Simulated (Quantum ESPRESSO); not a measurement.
# GaP, zinc blende or diamond type, strained in the (001) plane, stepped through biaxial strain in the plane, part 2 of 6

Wanted: a table for GaP, zinc blende or diamond type, strained in the (001) plane against biaxial strain in the plane, and what can be fitted to it.

Quantum ESPRESSO 7.5; plane-wave DFT, PBE, GBRV ultrasoft pseudopotentials.

So far. Step 2 (Relaxing cell and ions of the reference):  The last row is no step: it is a fresh SCF in the final cell with a new plane-wave basis, +0 meV from the row before.

## Step 3: Variable-cell relaxation, -4 %

What the set-up leaves free in this member is relaxed.

The input, m0.relax.in:

```
&control
  prefix = 'm0.relax'
  outdir = './out'
  pseudo_dir = './pseudo'
  nstep = 40
  forc_conv_thr = 0.001
  calculation = 'vc-relax'
/
&system
  ibrav = 0
  nat = 4
  ntyp = 2
  ecutwfc = 50
  ecutrho = 250
  occupations = 'fixed'
/
&electrons
  conv_thr = 1e-10
  mixing_beta = 0.6
  electron_maxstep = 120
/
&ions
/
&cell
  cell_dofree = 'z'
  press_conv_thr = 0.3
/
ATOMIC_SPECIES
  Ga  69.7230  ga_pbe_v1.4.uspp.F.UPF
  P   30.9738  p_pbe_v1.5.uspp.F.UPF
CELL_PARAMETERS angstrom
  3.73787770176000 0.00000000000000 0.00000000000000
  0.00000000000000 3.73787770176000 0.00000000000000
  0.00000000000000 0.00000000000000 5.49578715600000
ATOMIC_POSITIONS crystal
  Ga  0.000000000000 0.000000000000 0.000000000000
  P   0.500000000000 0.000000000000 0.250000002100
  Ga  0.500000000000 0.500000000000 0.500000000000
  P   0.000000000000 0.500000000000 0.749999997900
K_POINTS automatic
  6 6 6 0 0 0
```

Launch:

```console
OMP_NUM_THREADS=1 mpirun -n 4 pw.x -nk 4 -in m0.relax.in > m0.relax.out
```

The log of the run:

```text
[banner, memory and clock lines left out]
Program PWSCF v.7.5 starts
[citation notice left out]

[...]
Message from routine setup:
[...]
bravais-lattice index     =            0
     lattice parameter (alat)  =       7.0636  a.u.
     unit-cell volume          =     518.1753 (a.u.)^3
     number of atoms/cell      =            4
     number of atomic types    =            2
     number of electrons       =        48.00
     number of Kohn-Sham states=           24
     kinetic-energy cutoff     =      50.0000  Ry
     charge density cutoff     =     250.0000  Ry
     scf convergence threshold =      1.0E-10
     mixing beta               =       0.6000
     number of iterations used =            8  plain     mixing
     energy convergence thresh.=      1.0E-04
     force convergence thresh. =      1.0E-03
     press convergence thresh. =      3.0E-01
     Exchange-correlation=  SLA  PW   PBX  PBC
                           (   1   4   3   4   0   0   0)
     nstep                     =           40

[...]
PseudoPot. # 1 for Ga read from file:
     ./pseudo/ga_pbe_v1.4.uspp.F.UPF
     Pseudo is Ultrasoft + core correction, Zval = 19.0
     Generated by new atomic code, or converted to UPF format
     Using radial grid of  871 points,  6 beta functions with:
                l(1) =   0
                l(2) =   0
                l(3) =   1
                l(4) =   1
                l(5) =   2
                l(6) =   2
     Q(r) pseudized with  8 coefficients,  rinner =    1.250   1.250   1.250
                                                       1.250   1.250

     PseudoPot. # 2 for P  read from file:
     ./pseudo/p_pbe_v1.5.uspp.F.UPF
     Pseudo is Ultrasoft + core correction, Zval =  5.0
     Generated by new atomic code, or converted to UPF format
     Using radial grid of  903 points,  6 beta functions with:
                l(1) =   0
                l(2) =   0
                l(3) =   1
                l(4) =   1
                l(5) =   2
                l(6) =   2
     Q(r) pseudized with  8 coefficients,  rinner =    1.300   1.300   1.300
                                                       1.300   1.300

     atomic species   valence    mass     pseudopotential
     Ga               19.00    69.72300     Ga( 1.00)
     P                 5.00    30.97380     P ( 1.00)

      8 Sym. Ops. (no inversion) found

[...]
number of k points=    40
[...]
Dense  grid:    34577 G-vectors     FFT dimensions: (  36,  36,  54)

     Smooth grid:    24807 G-vectors     FFT dimensions: (  32,  32,  48)

     Initial potential from superposition of free atoms

     starting charge      45.9997, renormalised to      48.0000
     Starting wfcs are   32 randomized atomic wfcs

     per-process dynamical memory:    55.2 Mb

     Self-consistent Calculation

     iteration #  1     ecut=    50.00 Ry     beta= 0.60
     Davidson diagonalization with overlap
     ethr =  1.00E-02,  avg # of iterations =  3.6

     total energy              =    -853.81351273 Ry
     estimated scf accuracy    <      13.62832886 Ry

     iteration #  2     ecut=    50.00 Ry     beta= 0.60
[...]
total energy              =    -861.06031708 Ry
     estimated scf accuracy    <       8.21772525 Ry

     iteration #  3     ecut=    50.00 Ry     beta= 0.60
[...]
total energy              =    -861.73512090 Ry
     estimated scf accuracy    <       0.66847401 Ry

     iteration #  4     ecut=    50.00 Ry     beta= 0.60
[...]
total energy              =    -861.82131236 Ry
     estimated scf accuracy    <       0.04728783 Ry

     iteration #  5     ecut=    50.00 Ry     beta= 0.60
[...]
total energy              =    -861.83388978 Ry
     estimated scf accuracy    <       0.00044938 Ry

     iteration #  6     ecut=    50.00 Ry     beta= 0.60
[...]
total energy              =    -861.83467839 Ry
     estimated scf accuracy    <       0.00016093 Ry

[...]
iteration # 11     ecut=    50.00 Ry     beta= 0.60
[...]
total energy              =    -861.83467092 Ry
     estimated scf accuracy    <       0.00000006 Ry

     iteration # 12     ecut=    50.00 Ry     beta= 0.60
[...]
total energy              =    -861.83467093 Ry
     estimated scf accuracy    <          4.0E-09 Ry

     iteration # 13     ecut=    50.00 Ry     beta= 0.60
[...]
total energy              =    -861.83467093 Ry
     estimated scf accuracy    <          3.3E-10 Ry

     iteration # 14     ecut=    50.00 Ry     beta= 0.60
[...]
End of self-consistent calculation

          k = 0.0000 0.0000 0.0000 (  3063 PWs)   bands (ev):

   -85.6545 -85.6545 -85.6543 -85.6543 -85.6459 -85.6458  -6.2708  -6.1357
    -6.1264  -6.1264  -6.0519  -6.0507  -6.0507  -6.0128  -6.0118  -5.9892
    -4.4564  -1.3587   1.2566   5.7705   5.7705   8.2855   8.5291   8.5291

          k = 0.0000 0.0000 0.1134 (  3087 PWs)   bands (ev):

   -85.6546 -85.6546 -85.6544 -85.6544 -85.6461 -85.6458  -6.2643  -6.1494
    -6.1215  -6.1215  -6.0560  -6.0560  -6.0487  -6.0142  -6.0103  -5.9907
    -4.3321  -1.8220   1.8677   5.8887   5.8887   7.4755   8.1844   8.1844

[...]
highest occupied level (ev):     8.5291

!    total energy              =    -861.83467093 Ry
     estimated scf accuracy    <          3.7E-11 Ry

     The total energy is the sum of the following terms:
     one-electron contribution =    -781.59748890 Ry
     hartree contribution      =     408.80819423 Ry
     xc contribution           =    -109.12717560 Ry
     ewald contribution        =    -379.91820066 Ry

     convergence has been achieved in  14 iterations

     Forces acting on atoms (cartesian axes, Ry/au):

     atom    1 type  1   force =     0.00000000    0.00000000    0.00000000
     atom    2 type  2   force =     0.00000000    0.00000000    0.00000010
     atom    3 type  1   force =     0.00000000    0.00000000    0.00000000
     atom    4 type  2   force =     0.00000000    0.00000000   -0.00000010

     Total force =     0.000000     Total SCF correction =     0.000000
     SCF correction compared to forces is large: reduce conv_thr to get better values

     Computing stress (Cartesian axis) and pressure

          total   stress  (Ry/bohr**3)                   (kbar)     P=       75.30
   0.00058546   0.00000000   0.00000000           86.12        0.00        0.00
   0.00000000   0.00058546   0.00000000            0.00       86.12        0.00
   0.00000000   0.00000000   0.00036482            0.00        0.00       53.67

     BFGS Geometry Optimization
     Energy error            =      1.7E-03 Ry
     Gradient error          =      1.0E-07 Ry/Bohr
     Cell gradient error     =      5.4E+01 kbar

     number of scf cycles    =   1
     number of bfgs steps    =   0

     enthalpy           new  =    -861.8346709278 Ry

     new trust radius        =       0.0415223058 bohr
     new conv_thr            =            1.0E-10 Ry

     new unit-cell volume =    522.90123 a.u.^3 (    77.48597 Ang^3 )
     density =      4.31590 g/cm^3

CELL_PARAMETERS (angstrom)
   3.737877702   0.000000000   0.000000000
   0.000000000   3.737877702   0.000000000
   0.000000000   0.000000000   5.545910845

ATOMIC_POSITIONS (crystal)
Ga               0.0000000000        0.0000000000        0.0000000000
P                0.5000000000        0.0000000000        0.2500000122
Ga               0.5000000000        0.5000000000        0.5000000000
P                0.0000000000        0.5000000000        0.7499999878

[...]
NEW-OLD atomic charge density approx. for the potential
     New effective cutoffs (rho, wfc):  249.89   50.00

     per-process dynamical memory:    80.1 Mb

[...]
!    total energy              =    -861.83614787 Ry
[...]
Total force =     0.000000     Total SCF correction =     0.000000
[...]
number of bfgs steps    =   1
[...]
new trust radius        =       0.0620013623 bohr
[...]
!    total energy              =    -861.83744399 Ry
[...]
Total force =     0.000000     Total SCF correction =     0.000000
[...]
number of bfgs steps    =   2
[...]
new trust radius        =       0.0425734155 bohr
[...]
!    total energy              =    -861.83771151 Ry
[...]
Total force =     0.000000     Total SCF correction =     0.000000
[...]
number of bfgs steps    =   3
[...]
new trust radius        =       0.0013071266 bohr
[...]
!    total energy              =    -861.83771175 Ry
[...]
Total force =     0.000000     Total SCF correction =     0.000000
[...]
Self-consistent Calculation

     iteration #  1     ecut=    50.00 Ry     beta= 0.60
     Davidson diagonalization with overlap
     ethr =  1.00E-06,  avg # of iterations = 13.4

     total energy              =    -852.45393294 Ry
     estimated scf accuracy    <      15.38505886 Ry

[...]
iteration # 16     ecut=    50.00 Ry     beta= 0.60
[...]
End of self-consistent calculation

          k = 0.0000 0.0000 0.0000 (  3185 PWs)   bands (ev):

   -86.0597 -86.0597 -86.0594 -86.0594 -86.0434 -86.0430  -6.6389  -6.5249
    -6.5070  -6.5070  -6.4421  -6.4421  -6.4367  -6.4086  -6.4083  -6.3908
    -4.6376  -1.7898   0.8440   5.6045   5.6045   7.7031   8.1582   8.1582

          k = 0.0000 0.0000 0.1098 (  3196 PWs)   bands (ev):

   -86.0597 -86.0597 -86.0595 -86.0595 -86.0433 -86.0432  -6.6332  -6.5359
    -6.5028  -6.5028  -6.4466  -6.4466  -6.4342  -6.4090  -6.4074  -6.3920
    -4.5234  -2.2063   1.4093   5.7144   5.7144   6.8789   7.8431   7.8431

[...]
highest occupied level (ev):     8.1582

!    total energy              =    -861.83798256 Ry
     estimated scf accuracy    <          2.5E-13 Ry

     The total energy is the sum of the following terms:
     one-electron contribution =    -788.23968899 Ry
     hartree contribution      =     411.43032833 Ry
     xc contribution           =    -109.05329462 Ry
     ewald contribution        =    -375.97532728 Ry

     convergence has been achieved in  16 iterations

     Forces acting on atoms (cartesian axes, Ry/au):

     atom    1 type  1   force =     0.00000000    0.00000000    0.00000000
     atom    2 type  2   force =     0.00000000    0.00000000   -0.00000003
     atom    3 type  1   force =     0.00000000    0.00000000    0.00000000
     atom    4 type  2   force =     0.00000000    0.00000000    0.00000003

     Total force =     0.000000     Total SCF correction =     0.000000
     SCF correction compared to forces is large: reduce conv_thr to get better values

     Computing stress (Cartesian axis) and pressure

          total   stress  (Ry/bohr**3)                   (kbar)     P=       41.78
   0.00042199   0.00000000   0.00000000           62.08        0.00        0.00
   0.00000000   0.00042199   0.00000000            0.00       62.08        0.00
   0.00000000   0.00000000   0.00000801            0.00        0.00        1.18

[...]
```

Elapsed: 65 s, on 4 MPI ranks of Intel Xeon Platinum 8375C at 2.90GHz (Ice Lake), shared host; peak memory 0.45 GiB.

Step by step:

```csv
step,energy less that of the first step (eV),largest force (eV/Å),volume (Å³)
1,0.0000,0.0000,76.79
2,-0.0201,0.0000,77.49
3,-0.0377,0.0000,78.54
4,-0.0414,0.0000,79.26
5,-0.0414,0.0000,79.29
6,-0.0451,0.0000,79.29
```

```csv
"conventional cell, symmetrised",before,after,change
a (Å),3.738,3.738,+0.0 %
b (Å),3.738,3.738,+0.0 %
c (Å),5.496,5.675,+3.3 %
volume (Å³/atom),19.20,19.82,+3.3 %
```

Final coordinates:

```xyz
4
Lattice="3.7379 0.0000 0.0000 0.0000 3.7379 0.0000 0.0000 0.0000 5.6747" Properties=species:S:1:pos:R:3 pbc="T T T"
Ga    0.0000    0.0000    0.0000
P     1.8689    0.0000    1.4187
Ga    1.8689    1.8689    2.8373
P     0.0000    1.8689    4.2560
```

 The last row is no step: it is a fresh SCF in the final cell with a new plane-wave basis, -4 meV from the row before.

This step gave:

```
free energy                    : -11725.9031 eV
valence top, on the run's zero : 8.158 eV
```

## Step 4: Self-consistent run, -4 %

The self-consistent run of this member.

The input, m0.scf.in:

```
&control
  prefix = 'm0.scf'
  outdir = './out'
  pseudo_dir = './pseudo'
  calculation = 'scf'
  tprnfor = .true.
/
&system
  ibrav = 0
  nat = 4
  ntyp = 2
  ecutwfc = 40
  ecutrho = 200
  occupations = 'fixed'
  nbnd = 28
/
&electrons
  conv_thr = 1e-09
  mixing_beta = 0.6
  electron_maxstep = 120
/
ATOMIC_SPECIES
  Ga  69.7230  ga_pbe_v1.4.uspp.F.UPF
  P   30.9738  p_pbe_v1.5.uspp.F.UPF
CELL_PARAMETERS angstrom
  3.73787770200000 0.00000000000000 0.00000000000000
  0.00000000000000 3.73787770200000 0.00000000000000
  0.00000000000000 0.00000000000000 5.67467466200000
ATOMIC_POSITIONS crystal
  Ga  0.000000000000 0.000000000000 0.000000000000
  P   0.500000000000 0.000000000000 0.249999998600
  Ga  0.500000000000 0.500000000000 0.500000000000
  P   0.000000000000 0.500000000000 0.750000001400
K_POINTS automatic
  6 6 6 0 0 0
```

Launch:

```console
OMP_NUM_THREADS=1 mpirun -n 4 pw.x -nk 4 -in m0.scf.in > m0.scf.out
```

The log of the run:

```text
[banner, memory and clock lines left out]
Program PWSCF v.7.5 starts
[citation notice left out]

[...]
Message from routine setup:
[...]
bravais-lattice index     =            0
     lattice parameter (alat)  =       7.0636  a.u.
     unit-cell volume          =     535.0418 (a.u.)^3
     number of atoms/cell      =            4
     number of atomic types    =            2
     number of electrons       =        48.00
     number of Kohn-Sham states=           28
     kinetic-energy cutoff     =      40.0000  Ry
     charge density cutoff     =     200.0000  Ry
     scf convergence threshold =      1.0E-09
     mixing beta               =       0.6000
     number of iterations used =            8  plain     mixing
     Exchange-correlation=  SLA  PW   PBX  PBC
                           (   1   4   3   4   0   0   0)

[...]
PseudoPot. # 1 for Ga read from file:
     ./pseudo/ga_pbe_v1.4.uspp.F.UPF
     Pseudo is Ultrasoft + core correction, Zval = 19.0
     Generated by new atomic code, or converted to UPF format
     Using radial grid of  871 points,  6 beta functions with:
                l(1) =   0
                l(2) =   0
                l(3) =   1
                l(4) =   1
                l(5) =   2
                l(6) =   2
     Q(r) pseudized with  8 coefficients,  rinner =    1.250   1.250   1.250
                                                       1.250   1.250

     PseudoPot. # 2 for P  read from file:
     ./pseudo/p_pbe_v1.5.uspp.F.UPF
     Pseudo is Ultrasoft + core correction, Zval =  5.0
     Generated by new atomic code, or converted to UPF format
     Using radial grid of  903 points,  6 beta functions with:
                l(1) =   0
                l(2) =   0
                l(3) =   1
                l(4) =   1
                l(5) =   2
                l(6) =   2
     Q(r) pseudized with  8 coefficients,  rinner =    1.300   1.300   1.300
                                                       1.300   1.300

     atomic species   valence    mass     pseudopotential
     Ga               19.00    69.72300     Ga( 1.00)
     P                 5.00    30.97380     P ( 1.00)

      8 Sym. Ops. (no inversion) found

[...]
number of k points=    40
[...]
Dense  grid:    25449 G-vectors     FFT dimensions: (  32,  32,  50)

     Smooth grid:    18331 G-vectors     FFT dimensions: (  30,  30,  45)

     Check: negative core charge=   -0.000001

     Initial potential from superposition of free atoms

     starting charge      45.9997, renormalised to      48.0000
     Starting wfcs are   32 randomized atomic wfcs

     per-process dynamical memory:    40.5 Mb

     Self-consistent Calculation

     iteration #  1     ecut=    40.00 Ry     beta= 0.60
     Davidson diagonalization with overlap
     ethr =  1.00E-02,  avg # of iterations =  3.6

     total energy              =    -853.34369687 Ry
     estimated scf accuracy    <      14.21967070 Ry

     iteration #  2     ecut=    40.00 Ry     beta= 0.60
[...]
total energy              =    -860.99409367 Ry
     estimated scf accuracy    <       8.91464450 Ry

     iteration #  3     ecut=    40.00 Ry     beta= 0.60
[...]
total energy              =    -861.81950698 Ry
     estimated scf accuracy    <       0.69423393 Ry

     iteration #  4     ecut=    40.00 Ry     beta= 0.60
[...]
total energy              =    -861.79866089 Ry
     estimated scf accuracy    <       0.13877201 Ry

     iteration #  5     ecut=    40.00 Ry     beta= 0.60
[...]
total energy              =    -861.83197182 Ry
     estimated scf accuracy    <       0.00028850 Ry

     iteration #  6     ecut=    40.00 Ry     beta= 0.60
[...]
total energy              =    -861.83259151 Ry
     estimated scf accuracy    <       0.00016579 Ry

[...]
iteration #  9     ecut=    40.00 Ry     beta= 0.60
[...]
total energy              =    -861.83257333 Ry
     estimated scf accuracy    <       0.00000201 Ry

     iteration # 10     ecut=    40.00 Ry     beta= 0.60
[...]
total energy              =    -861.83257389 Ry
     estimated scf accuracy    <       0.00000020 Ry

     iteration # 11     ecut=    40.00 Ry     beta= 0.60
[...]
total energy              =    -861.83257396 Ry
     estimated scf accuracy    <          1.8E-09 Ry

     iteration # 12     ecut=    40.00 Ry     beta= 0.60
[...]
End of self-consistent calculation

          k = 0.0000 0.0000 0.0000 (  2261 PWs)   bands (ev):

   -86.0485 -86.0485 -86.0481 -86.0481 -86.0322 -86.0315  -6.6353  -6.5211
    -6.5033  -6.5033  -6.4382  -6.4382  -6.4329  -6.4047  -6.4044  -6.3869
    -4.6376  -1.7891   0.8435   5.6051   5.6051   7.7038   8.1589   8.1589
     9.9592   9.9809  10.2754  11.8755

          k = 0.0000 0.0000 0.1098 (  2261 PWs)   bands (ev):

   -86.0485 -86.0485 -86.0481 -86.0481 -86.0323 -86.0317  -6.6295  -6.5321
    -6.4991  -6.4991  -6.4428  -6.4428  -6.4304  -6.4051  -6.4035  -6.3881
    -4.5234  -2.2057   1.4090   5.7150   5.7150   6.8793   7.8439   7.8439
     9.9906  10.5294  10.7249  11.7595

[...]
highest occupied, lowest unoccupied level (ev):     8.1589    9.4661

!    total energy              =    -861.83257396 Ry
     estimated scf accuracy    <          4.8E-11 Ry

     The total energy is the sum of the following terms:
     one-electron contribution =    -788.24280512 Ry
     hartree contribution      =     411.44094200 Ry
     xc contribution           =    -109.05538357 Ry
     ewald contribution        =    -375.97532726 Ry

     convergence has been achieved in  12 iterations

     Forces acting on atoms (cartesian axes, Ry/au):

     atom    1 type  1   force =     0.00000000    0.00000000    0.00000000
     atom    2 type  2   force =     0.00000000    0.00000000   -0.00000015
     atom    3 type  1   force =     0.00000000    0.00000000    0.00000000
     atom    4 type  2   force =     0.00000000    0.00000000    0.00000015

     Total force =     0.000000     Total SCF correction =     0.000001
     SCF correction compared to forces is large: reduce conv_thr to get better values

[...]
```

Elapsed: 12 s, on 4 MPI ranks; peak memory 0.37 GiB; 47 s of CPU time.

Read from the output:

- free energy: -11725.8295 eV
- valence top, on the run's zero: 8.159 eV
- conduction bottom, on the run's zero: 9.466 eV
- gap by band count: 1.307 eV

(Continued in part 3 of 6.)

[Logs are printed without paths, hosts, clocks, repeated set-up lines and the standing remarks that a program may print on its own settings, such as how far it seeks lower states.]

[Hosts, paths, dates, database ids (printed as entryN), source tags and the programs' standing remarks are cut or masked in the printed files.]

[Maps of the electrostatic potential energy from the unnamed code leave out the sawtooth potential of an applied field or a dipole correction, so their vacuum need not be flat; planar profiles and work functions include it.]
